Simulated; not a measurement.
**Simulated STM of Au(110)-(2x1)-Cu surface alloy**

What would an STM show on Au(110)-(2x1)-Cu surface alloy at several biases?

Program: an electronic-structure code. Level of theory: plane-wave DFT, PBE-D3(BJ), built-in PAW, in the first sound run; inputs show where later runs differ. Results are calculated unless marked as measured.

## 1. The structure

The cell holds 10 atoms: 9 Au and 1 Cu. Cell: a = 4.080 Å, b = 5.770 Å, c = 23.070 Å, α = 90.0°, β = 90.0°, γ = 90.0°. Vacuum lies along c.

## 2. Relaxation

The structure is relaxed first, because levels and dipoles at a surface follow the positions of the outer atoms.

input.yaml

```yaml
crystal:
  lattice:
    - [4.08, 0.0, 0.0]
    - [0.0, 5.7699913345, 0.0]
    - [0.0, 0.0, 23.0699913345]
  atoms:
    - { symbol: Au, position: [0.0, 0.0, 0.3684440049] }
    - { symbol: Au, position: [0.0, 0.5, 0.3684440049] }
    - { symbol: Au, position: [0.5, 0.25, 0.4309710259] }
    - { symbol: Au, position: [0.5, 0.75, 0.4309710259] }
    - { symbol: Au, position: [0.0, 0.0, 0.493498047] }
    - { symbol: Au, position: [0.0, 0.5, 0.493498047] }
    - { symbol: Au, position: [0.5, 0.25, 0.556025068] }
    - { symbol: Au, position: [0.5, 0.75, 0.556025068] }
    - { symbol: Au, position: [0.0, 0.0, 0.6185520891] }
    - { symbol: Cu, position: [0.0, 0.5, 0.6315559951] }
kpoints:
  mp_grid: { grid: [7, 5, 1] }
hamiltonian:
  xc: pbe
  dispersion: d3bj
scf:
  occupations: { method: fermi_dirac, width: 0.1 }
  convergence: { dr2_threshold: 1.0e-08 }
efield:
  axis: 3
  dipole_correction: true
  ramp_position: 0.97
  ramp_width: 0.06
relax:
  f_tol: 0.015
  max_steps: 90
  constraints: [{ sites: [0, 1, 2, 3] }]
output:
  write_potential: true
  write_density: true
  volumetric_format: npy
```

Started as:

```bash
dft run input.yaml --threads 4 --pin off --max-ram 6144MiB --backend cpu --events-out ev --progress --plain --runs-dir out
```

Numbers of over 12 decimals in the logs are rounded to 6 here.

Output:

```text
Engine: dft, aarch64-unknown-linux-gnu
Pseudopotentials: kind: paw
Pseudopotential: Au, paw, valence charge 19, recommended cutoff 420 eV (normal), Au.paw
Pseudopotential: Cu, paw, valence charge 19, recommended cutoff 420 eV (normal), Cu.paw
Functional definition: PBE
  parameter kappa = 0.804
  parameter beta = 0.066725
  exchange = pbe_x(kappa = kappa, mu = beta*pi^2/3)
  correlation = pbe_c(beta = beta)
Crystal: 10 atoms, lattice volume = 543.104 Å³
Basis set: ecut = 420 eV, 10563 PW (Γ), exchange–correlation on 60×80×320 points (8 copies of the dense FFT grid, shifted against one another)
Bands: 114, of which v1, the nominal top of the filled ones, is band 95 counted from 1 (94 counted from 0)
Symmetry: 4 space group operations
Space group: Pmm2 (ITA 25), of the structure as read, at distance tolerance 8.2e-5 Å
k-points: 12 of 35
Non-local potential: Au, projectors of the file, l = 0: 3, l = 1: 2, l = 2: 2, l = 3: 1
Non-local potential: Cu, projectors of the file, l = 0: 3, l = 1: 2, l = 2: 3, l = 3: 1
PAW form: soft (Blöchl's): semilocal exchange-correlation on the pseudo side does not see the compensation charge
PAW one-centre angular grid: Au, 590 points (default); XC on 64 Gauss nodes
PAW one-centre angular grid: Cu, 590 points (default); XC on 64 Gauss nodes
Initial density: superposition of atomic densities (neutral atoms: chi_scale 0, normalization atom), corrected by the library's trained network
Initial wavefunctions: pseudopotential atomic-orbital guess
Functional: x = pbe(κ = 0.804, μ = 0.219515), c = pbe(β = 0.066725)
SCF iter   1: F=—  HF=-124969.919232 eV  |F-HF|=—  |Δ(HF+E_count)|=         —  Δρ=2.04e-3  dr2=1.45e-1  ethr=1.77e-3  p=0.033 e·Å  D=1.11e-2 V/Å  ΔV_dip=-0.26 eV  dr2_dipole=5.11e-3  V_vac-E_F(+/−)=4.43/4.69 eV  ⟨swp⟩=6.9  Hψ=5611  notcnv=0  defer=34
efield: sawtooth ramp at fractional position 0.9700 (set: `efield.ramp_position`, or a place that a band, a saddle search or an elastic batch's reference lends), width 0.0600; the density the first Hamiltonian is built on has a dipole p = 0.033 e·Å; the dipole correction subtracts the counter field D = 1.11e-2 V/Å, which shifts the + side's vacuum level by -0.26 eV against the − side's; the planar-averaged density in the ramp window peaks in size at 1.0e-5 e/Å³
preconditioner: auto → LDOS  [metal: Δε(μ)=0.152 eV  Ē_g=8.090 eV  σ=0.100 eV  W_gap=0.36  n_scr=118 (ndim 8)  ℏωp=16.7 eV  f_vac=0.619  D(μ)=3.50/eV (n_scr^D=6)  β→1.0]
SCF iter   2: F=—  HF=-124969.942867 eV  |F-HF|=—  |Δ(HF+E_count)|=   2.36e-2  Δρ=1.90e-3  dr2=5.71e-2  ethr=7.64e-5  p=0.058 e·Å  D=1.94e-2 V/Å  ΔV_dip=-0.45 eV  dr2_dipole=9.08e-4  V_vac-E_F(+/−)=4.62/5.07 eV  ⟨swp⟩=2.8  Hψ=3166  notcnv=0  defer=95
SCF iter   3: F=—  HF=-124969.932476 eV  |F-HF|=—  |Δ(HF+E_count)|=   1.04e-2  Δρ=7.08e-4  dr2=1.95e-3  ethr=3.01e-5  p=0.052 e·Å  D=1.74e-2 V/Å  ΔV_dip=-0.40 eV  dr2_dipole=1.90e-5  V_vac-E_F(+/−)=4.58/4.98 eV  ⟨swp⟩=2.1  Hψ=2012  notcnv=0  defer=95
SCF iter   4: F=—  HF=-124969.932512 eV  |F-HF|=—  |Δ(HF+E_count)|=   3.57e-5  Δρ=6.99e-4  dr2=1.65e-3  ethr=1.03e-6  p=0.052 e·Å  D=1.73e-2 V/Å  ΔV_dip=-0.40 eV  dr2_dipole=9.41e-8  V_vac-E_F(+/−)=4.59/4.99 eV  ⟨swp⟩=2.2  Hψ=2508  notcnv=0  defer=95
SCF iter   5: F=—  HF=-124969.932261 eV  |F-HF|=—  |Δ(HF+E_count)|=   2.51e-4  Δρ=1.73e-4  dr2=1.24e-4  ethr=8.69e-7  p=0.053 e·Å  D=1.75e-2 V/Å  ΔV_dip=-0.40 eV  dr2_dipole=6.50e-8  V_vac-E_F(+/−)=4.59/4.99 eV  ⟨swp⟩=2.0  Hψ=2283  notcnv=0  defer=95
SCF iter   6: F=—  HF=-124969.932259 eV  |F-HF|=—  |Δ(HF+E_count)|=   1.47e-6  Δρ=6.06e-5  dr2=1.30e-5  ethr=6.54e-8  p=0.053 e·Å  D=1.75e-2 V/Å  ΔV_dip=-0.40 eV  dr2_dipole=1.50e-8  V_vac-E_F(+/−)=4.59/4.99 eV  ⟨swp⟩=2.4  Hψ=2083  notcnv=0  defer=95
SCF iter   7: F=—  HF=-124969.932314 eV  |F-HF|=—  |Δ(HF+E_count)|=   5.41e-5  Δρ=1.32e-5  dr2=7.77e-7  ethr=6.85e-9  p=0.053 e·Å  D=1.75e-2 V/Å  ΔV_dip=-0.40 eV  dr2_dipole=7.97e-9  V_vac-E_F(+/−)=4.59/4.99 eV  ⟨swp⟩=2.0  Hψ=2450  notcnv=0  defer=91
SCF iter   8: F=—  HF=-124969.932314 eV  |F-HF|=—  |Δ(HF+E_count)|=   6.21e-7  Δρ=3.93e-6  dr2=1.22e-7  ethr=4.09e-10  p=0.053 e·Å  D=1.75e-2 V/Å  ΔV_dip=-0.40 eV  dr2_dipole=2.60e-10  V_vac-E_F(+/−)=4.59/4.99 eV  ⟨swp⟩=2.1  Hψ=2411  notcnv=0  defer=90
SCF iter   9: F=-124969.932314 eV  HF=-124969.932314 eV  |F-HF|=3.07e-8  |Δ(HF+E_count)|=   3.52e-8  Δρ=9.30e-7  dr2=6.28e-9  ethr=5.26e-12  p=0.053 e·Å  D=1.75e-2 V/Å  ΔV_dip=-0.40 eV  dr2_dipole=7.53e-10  V_vac-E_F(+/−)=4.59/4.99 eV  ⟨swp⟩=8.2  Hψ=10254  notcnv=0
SCF 1 converged in 9 iterations: F = -124969.932314 eV  dr2 = 6.28e-9
  greatest PAW one-centre occupation: 1.000 electrons in one spin orbital (limit 2), on the Au atom at site 7 (counted from 0), in its partial waves of l = 0
relax step   1: F+E_penalty+E_count = -124969.93231426 eV  Δ(F+E_penalty+E_count) = +0.000e0 eV  max|allowed force component| = 1.376e0 eV/Å  Δτ_max = 0.0000 Å  (9 SCF iters, accepted)
Initial density: handed on by an earlier stage of this run
Initial wavefunctions: those handed on with the density
iter 1 solved again at ethr=1.53e-4 eV; its pass at ethr=3.10e-3 eV (dr2=2.91e-1 eV) is discarded
SCF iter   1: F=—  HF=-124970.474675 eV  |F-HF|=—  |Δ(HF+E_count)|=         —  Δρ=8.14e-3  dr2=2.95e-1  ethr=1.53e-4  p=0.053 e·Å  D=1.75e-2 V/Å  ΔV_dip=-0.40 eV  dr2_dipole=2.07e-2  V_vac-E_F(+/−)=4.58/4.98 eV  ⟨swp⟩=2.0  Hψ=5203  notcnv=0  defer=92
efield: sawtooth ramp at fractional position 0.9700 (set: `efield.ramp_position`, or a place that a band, a saddle search or an elastic batch's reference lends), width 0.0600; the density the first Hamiltonian is built on has a dipole p = 0.053 e·Å; the dipole correction subtracts the counter field D = 1.75e-2 V/Å, which shifts the + side's vacuum level by -0.40 eV against the − side's; the planar-averaged density in the ramp window peaks in size at 1.6e-5 e/Å³
preconditioner: auto → LDOS  [metal: Δε(μ)=0.039 eV  Ē_g=8.174 eV  σ=0.100 eV  W_gap=0.10  n_scr=118 (ndim 8)  ℏωp=16.7 eV  f_vac=0.623  D(μ)=3.60/eV (n_scr^D=10)  β→1.0]
SCF iter   2: F=—  HF=-124970.498927 eV  |F-HF|=—  |Δ(HF+E_count)|=   2.43e-2  Δρ=9.75e-3  dr2=2.98e-1  ethr=1.53e-4  p=0.033 e·Å  D=1.11e-2 V/Å  ΔV_dip=-0.26 eV  dr2_dipole=1.23e-4  V_vac-E_F(+/−)=4.73/4.99 eV  ⟨swp⟩=2.8  Hψ=2579  notcnv=0  defer=92
SCF iter   3: F=—  HF=-124970.436387 eV  |F-HF|=—  |Δ(HF+E_count)|=   6.25e-2  Δρ=8.15e-4  dr2=6.21e-3  ethr=1.53e-4  p=0.046 e·Å  D=1.54e-2 V/Å  ΔV_dip=-0.36 eV  dr2_dipole=7.40e-4  V_vac-E_F(+/−)=4.64/4.99 eV  ⟨swp⟩=2.1  Hψ=2862  notcnv=0  defer=91
[...]
SCF iter  10: F=-124970.633790 eV  HF=-124970.633790 eV  |F-HF|=4.68e-8  |Δ(HF+E_count)|=   1.16e-7  Δρ=6.95e-7  dr2=2.41e-9  ethr=5.26e-12  p=0.041 e·Å  D=1.36e-2 V/Å  ΔV_dip=-0.31 eV  dr2_dipole=7.21e-11  V_vac-E_F(+/−)=4.68/5.00 eV  ⟨swp⟩=10.0  Hψ=9107  notcnv=0
SCF 3 converged in 10 iterations: F = -124970.633790 eV  dr2 = 2.41e-9
relax step   3: F+E_penalty+E_count = -124970.63378973 eV  Δ(F+E_penalty+E_count) = -1.969e-1 eV  max|allowed force component| = 4.476e-1 eV/Å  Δτ_max = 0.1950 Å  (10 SCF iters, accepted)
[...]
relax step   4: F+E_penalty+E_count = -124970.67524715 eV  Δ(F+E_penalty+E_count) = -4.146e-2 eV  max|allowed force component| = 1.312e-1 eV/Å  Δτ_max = 0.1672 Å  (10 SCF iters, accepted)
[...]
relax step   5: F+E_penalty+E_count = -124970.67619106 eV  Δ(F+E_penalty+E_count) = -9.439e-4 eV  max|allowed force component| = 6.406e-2 eV/Å  Δτ_max = 0.0239 Å  (8 SCF iters, accepted)
SCF iter   1: F=—  HF=-124970.677111 eV  |F-HF|=—  |Δ(HF+E_count)|=         —  Δρ=4.51e-4  dr2=9.03e-4  ethr=4.76e-6  p=0.032 e·Å  D=1.05e-2 V/Å  ΔV_dip=-0.24 eV  dr2_dipole=2.84e-7  V_vac-E_F(+/−)=4.73/4.97 eV  ⟨swp⟩=3.2  Hψ=3238  notcnv=0  defer=93
efield: sawtooth ramp at fractional position 0.9700 (set: `efield.ramp_position`, or a place that a band, a saddle search or an elastic batch's reference lends), width 0.0600; the density the first Hamiltonian is built on has a dipole p = 0.032 e·Å; the dipole correction subtracts the counter field D = 1.05e-2 V/Å, which shifts the + side's vacuum level by -0.24 eV against the − side's; the planar-averaged density in the ramp window peaks in size at 1.1e-5 e/Å³
preconditioner: auto → LDOS  [metal: Δε(μ)=0.010 eV  Ē_g=8.286 eV  σ=0.100 eV  W_gap=0.03  n_scr=118 (ndim 8)  ℏωp=16.7 eV  f_vac=0.628  D(μ)=3.39/eV (n_scr^D=6)  β→1.0]
SCF iter   2: F=—  HF=-124970.677121 eV  |F-HF|=—  |Δ(HF+E_count)|=   1.00e-5  Δρ=3.23e-4  dr2=1.30e-3  ethr=4.75e-7  p=0.031 e·Å  D=1.03e-2 V/Å  ΔV_dip=-0.24 eV  dr2_dipole=9.78e-5  V_vac-E_F(+/−)=4.74/4.98 eV  ⟨swp⟩=2.2  Hψ=2655  notcnv=0  defer=93
SCF iter   3: F=—  HF=-124970.676858 eV  |F-HF|=—  |Δ(HF+E_count)|=   2.63e-4  Δρ=1.71e-4  dr2=1.13e-4  ethr=4.75e-7  p=0.032 e·Å  D=1.08e-2 V/Å  ΔV_dip=-0.25 eV  dr2_dipole=2.11e-9  V_vac-E_F(+/−)=4.73/4.98 eV  ⟨swp⟩=2.0  Hψ=2273  notcnv=0  defer=93
SCF iter   4: F=—  HF=-124970.676839 eV  |F-HF|=—  |Δ(HF+E_count)|=   1.89e-5  Δρ=1.30e-4  dr2=5.68e-5  ethr=5.93e-8  p=0.032 e·Å  D=1.06e-2 V/Å  ΔV_dip=-0.25 eV  dr2_dipole=4.90e-7  V_vac-E_F(+/−)=4.73/4.98 eV  ⟨swp⟩=2.0  Hψ=2422  notcnv=0  defer=93
SCF iter   5: F=—  HF=-124970.676857 eV  |F-HF|=—  |Δ(HF+E_count)|=   1.82e-5  Δρ=3.56e-5  dr2=4.88e-6  ethr=2.99e-8  p=0.032 e·Å  D=1.06e-2 V/Å  ΔV_dip=-0.25 eV  dr2_dipole=1.08e-7  V_vac-E_F(+/−)=4.73/4.98 eV  ⟨swp⟩=2.0  Hψ=2284  notcnv=0  defer=93
SCF iter   6: F=—  HF=-124970.676950 eV  |F-HF|=—  |Δ(HF+E_count)|=   9.26e-5  Δρ=1.13e-5  dr2=4.60e-7  ethr=2.57e-9  p=0.032 e·Å  D=1.06e-2 V/Å  ΔV_dip=-0.25 eV  dr2_dipole=7.43e-9  V_vac-E_F(+/−)=4.73/4.98 eV  ⟨swp⟩=2.2  Hψ=2389  notcnv=0  defer=93
SCF iter   7: F=—  HF=-124970.676950 eV  |F-HF|=—  |Δ(HF+E_count)|=   7.18e-8  Δρ=1.87e-6  dr2=1.75e-8  ethr=2.42e-10  p=0.032 e·Å  D=1.06e-2 V/Å  ΔV_dip=-0.25 eV  dr2_dipole=6.74e-10  V_vac-E_F(+/−)=4.73/4.98 eV  ⟨swp⟩=2.1  Hψ=2319  notcnv=0  defer=93
SCF iter   8: F=-124970.676950 eV  HF=-124970.676950 eV  |F-HF|=1.41e-8  |Δ(HF+E_count)|=   1.91e-9  Δρ=3.73e-7  dr2=5.27e-10  ethr=5.26e-12  p=0.032 e·Å  D=1.06e-2 V/Å  ΔV_dip=-0.25 eV  dr2_dipole=4.43e-12  V_vac-E_F(+/−)=4.73/4.98 eV  ⟨swp⟩=9.7  Hψ=9147  notcnv=0
SCF 6 converged in 8 iterations: F = -124970.676950 eV  dr2 = 5.27e-10
relax step   6: F+E_penalty+E_count = -124970.67695022 eV  Δ(F+E_penalty+E_count) = -7.592e-4 eV  max|allowed force component| = 3.149e-3 eV/Å  Δτ_max = 0.0152 Å  (8 SCF iters, accepted)
NSCF: frozen V_eff on 12 k-points
the band table was solved once a step of the walk had ended and its energy, with any forces and stress, was formed, with the checks that follow a solve (7588 applications of the Hamiltonian). They found nothing against the state; the energy, forces and stress were not computed again (output.eigenvalues in the input reference)
WARN: The output density's exchange-correlation potential varies sharply where the density is thin. Do not read a vacuum level from v_tot or v_xc, or from such a field of the output density. On a cell that repeats whose density bears no net charge and no dipole along the vacuum's axis use v_es (v_loc + v_h of the components); under efield.dipole_correction with no amplitude use v_es + v_field, which holds any externa [...]
SCF converged after 8 iterations
Free energy (F): -124970.676950 eV
Harris-Foulkes:  -124970.676950 eV  (|F-HF|=1.41e-8)
Internal energy: -124970.566554 eV  (E = F + TS)
E sigma→0 (E₀):  -124970.621752 eV
Entropy (-TS):   -0.110397 eV (-11.040 meV/atom)
Fermi energy:    2.771050 eV
Dipole field:    D = 0.010628 V/Å  (p = 0.031897 e·Å, saw-weighted, corrected)
Work function:   Φ+ = 4.7327 eV   Φ− = 4.9779 eV
Levels:          The Fermi level and band energies are counted from a zero that moves with the ramp; work functions are not
--- Per-component energies (eV) ---
  E_band       = -5457.340404
  E_kinetic    = 5738.389772
  E_local      = -274676.491779  (includes V_loc(G=0)·N_el)
  E_nonlocal   = 1068.105165
  E_hartree    = 134359.159129
  E_xc         = -2133.884613
  E_vxc        = -2581.592472  (∫ρ·V_xc dr)
  E_paw        = -89033.000437  (= ΣΔE_a)
  E_vpaw       = -3724.332717  (= ΣTr[D̂ρ^β])
  E_aug_tail   = 0.013224  (compensation charges beyond the density's cutoff)
  E_efield     = 0.000169  (sawtooth field / dipole correction)
  E_vefield    = 0.247577  (∫n·V_field dr)
  E_ewald      = 99711.458568
  E_disp       = -4.315752  (pairwise vdW)
  E_smearing   = -0.110397  (= −TS)
  E_closure    = -0.000000  (closes the sum)
  Σ components = -124970.676950   (vs F -124970.676950, Δ=0.00e0)
--- Forces (eV/Å), atoms counted from 1 ---
  atom   1  Au     0.00000000     0.00000000     0.23868212
  atom   2  Au     0.00000000    -0.00000000     0.24036012
  atom   3  Au     0.00000000    -0.02022689    -0.24171693
  atom   4  Au    -0.00000000     0.02022689    -0.24171693
  atom   5  Au    -0.00000000    -0.00000000    -0.00188252
  atom   6  Au     0.00000000    -0.00000000     0.00168761
  atom   7  Au    -0.00000000    -0.00047842     0.00077056
  atom   8  Au     0.00000000     0.00047842     0.00077056
  atom   9  Au    -0.00000000    -0.00000000     0.00314858
  atom  10  Cu    -0.00000000     0.00000000    -0.00010357
  max |Σ_I F_I| component: 4.10e-7 eV/Å
--- Band table (eV; the first three rows and the last of 12) ---
  k-point 0: bands = [... 91 lower, 1.4899, 1.5952, 2.7627, 2.8566, 3.2303, 3.4980, 3.6969, 4.6264, ... 15 higher]
  k-point 1: bands = [... 91 lower, 1.4451, 1.4672, 1.6015, 1.7279, 3.4755, 3.6375, 4.7130, 5.6723, ... 15 higher]
  k-point 2: bands = [... 91 lower, 1.1813, 1.2215, 1.4387, 1.9570, 2.5177, 4.2336, 5.1782, 6.5831, ... 15 higher]
  k-point 11: bands = [... 91 lower, 1.3546, 1.7971, 1.9216, 2.4822, 2.6529, 3.1067, 3.7972, 3.8643, ... 15 higher]
--- Relaxed structure (6 steps of the walk, 6 accepted, 0 SCFs on fresh bases) ---
  F+E_penalty+E_count = -124970.67695022 eV   max|allowed force component| = 3.149e-3 eV/Å
  atoms:
    - { symbol: Au, position: [0.0, 0.0, 0.3684440049] }
    - { symbol: Au, position: [0.0, 0.500000, 0.3684440049] }
    - { symbol: Au, position: [0.5, 0.250000, 0.4309710259] }
    - { symbol: Au, position: [0.5, 0.750000, 0.4309710259] }
    - { symbol: Au, position: [0, 0, 0.495158] }
    - { symbol: Au, position: [0, 0.500000, 0.495120] }
    - { symbol: Au, position: [0.5, 0.256024, 0.565798] }
    - { symbol: Au, position: [0.5, 0.743976, 0.565798] }
    - { symbol: Au, position: [0, 0, 0.618142] }
    - { symbol: Cu, position: [0, 0.500000, 0.608081] }
```

Elapsed: 1.9 min, on 4 threads of Arm Neoverse V2, shared host; peak memory 1.7 GiB.

Relaxation path:

```tsv
step	energy less that of the first step (eV)	largest force component (eV/Å)
1	0.0000	1.3759
2	-0.5046	1.0524
3	-0.7015	0.4476
4	-0.7429	0.1312
5	-0.7439	0.0641
6	-0.7446	0.0031
```

The run keeps the 4 symmetry operations that it works with, so distortions that break them were not tested.

The atoms that moved most (Å):

```tsv
atom	dx	dy	dz	length
Cu10	0.000	0.000	-0.542	0.542
Au7	0.000	0.035	0.225	0.228
Au8	0.000	-0.035	0.225	0.228
Au5	0.000	0.000	0.038	0.038
Au6	0.000	0.000	0.037	0.037
Au9	0.000	0.000	-0.009	0.009
```

This step gave:

| Property | Result |
| --- | --- |
| energy at zero smearing | -124970.6218 eV |
| work function, upper face | 4.733 eV |
| work function, lower face | 4.978 eV |
| dipole along the normal | 0.03190 e·Å |
| step between the vacuum levels | -0.2452 eV |

The relaxation took 6 steps and lowered the energy by 0.74 eV; the largest force on the free atoms ends at 0.0031 eV/Å.

The work function of the upper face is 4.73 eV.

[end of part 1 of 3]

[Logs are printed without paths, hosts, clocks, repeated set-up lines and the standing remarks that a program may print on its own settings, such as how far it seeks lower states.]

[Hosts, paths, dates, database ids (printed as entryN), source tags and the programs' standing remarks are cut or masked in the printed files.]
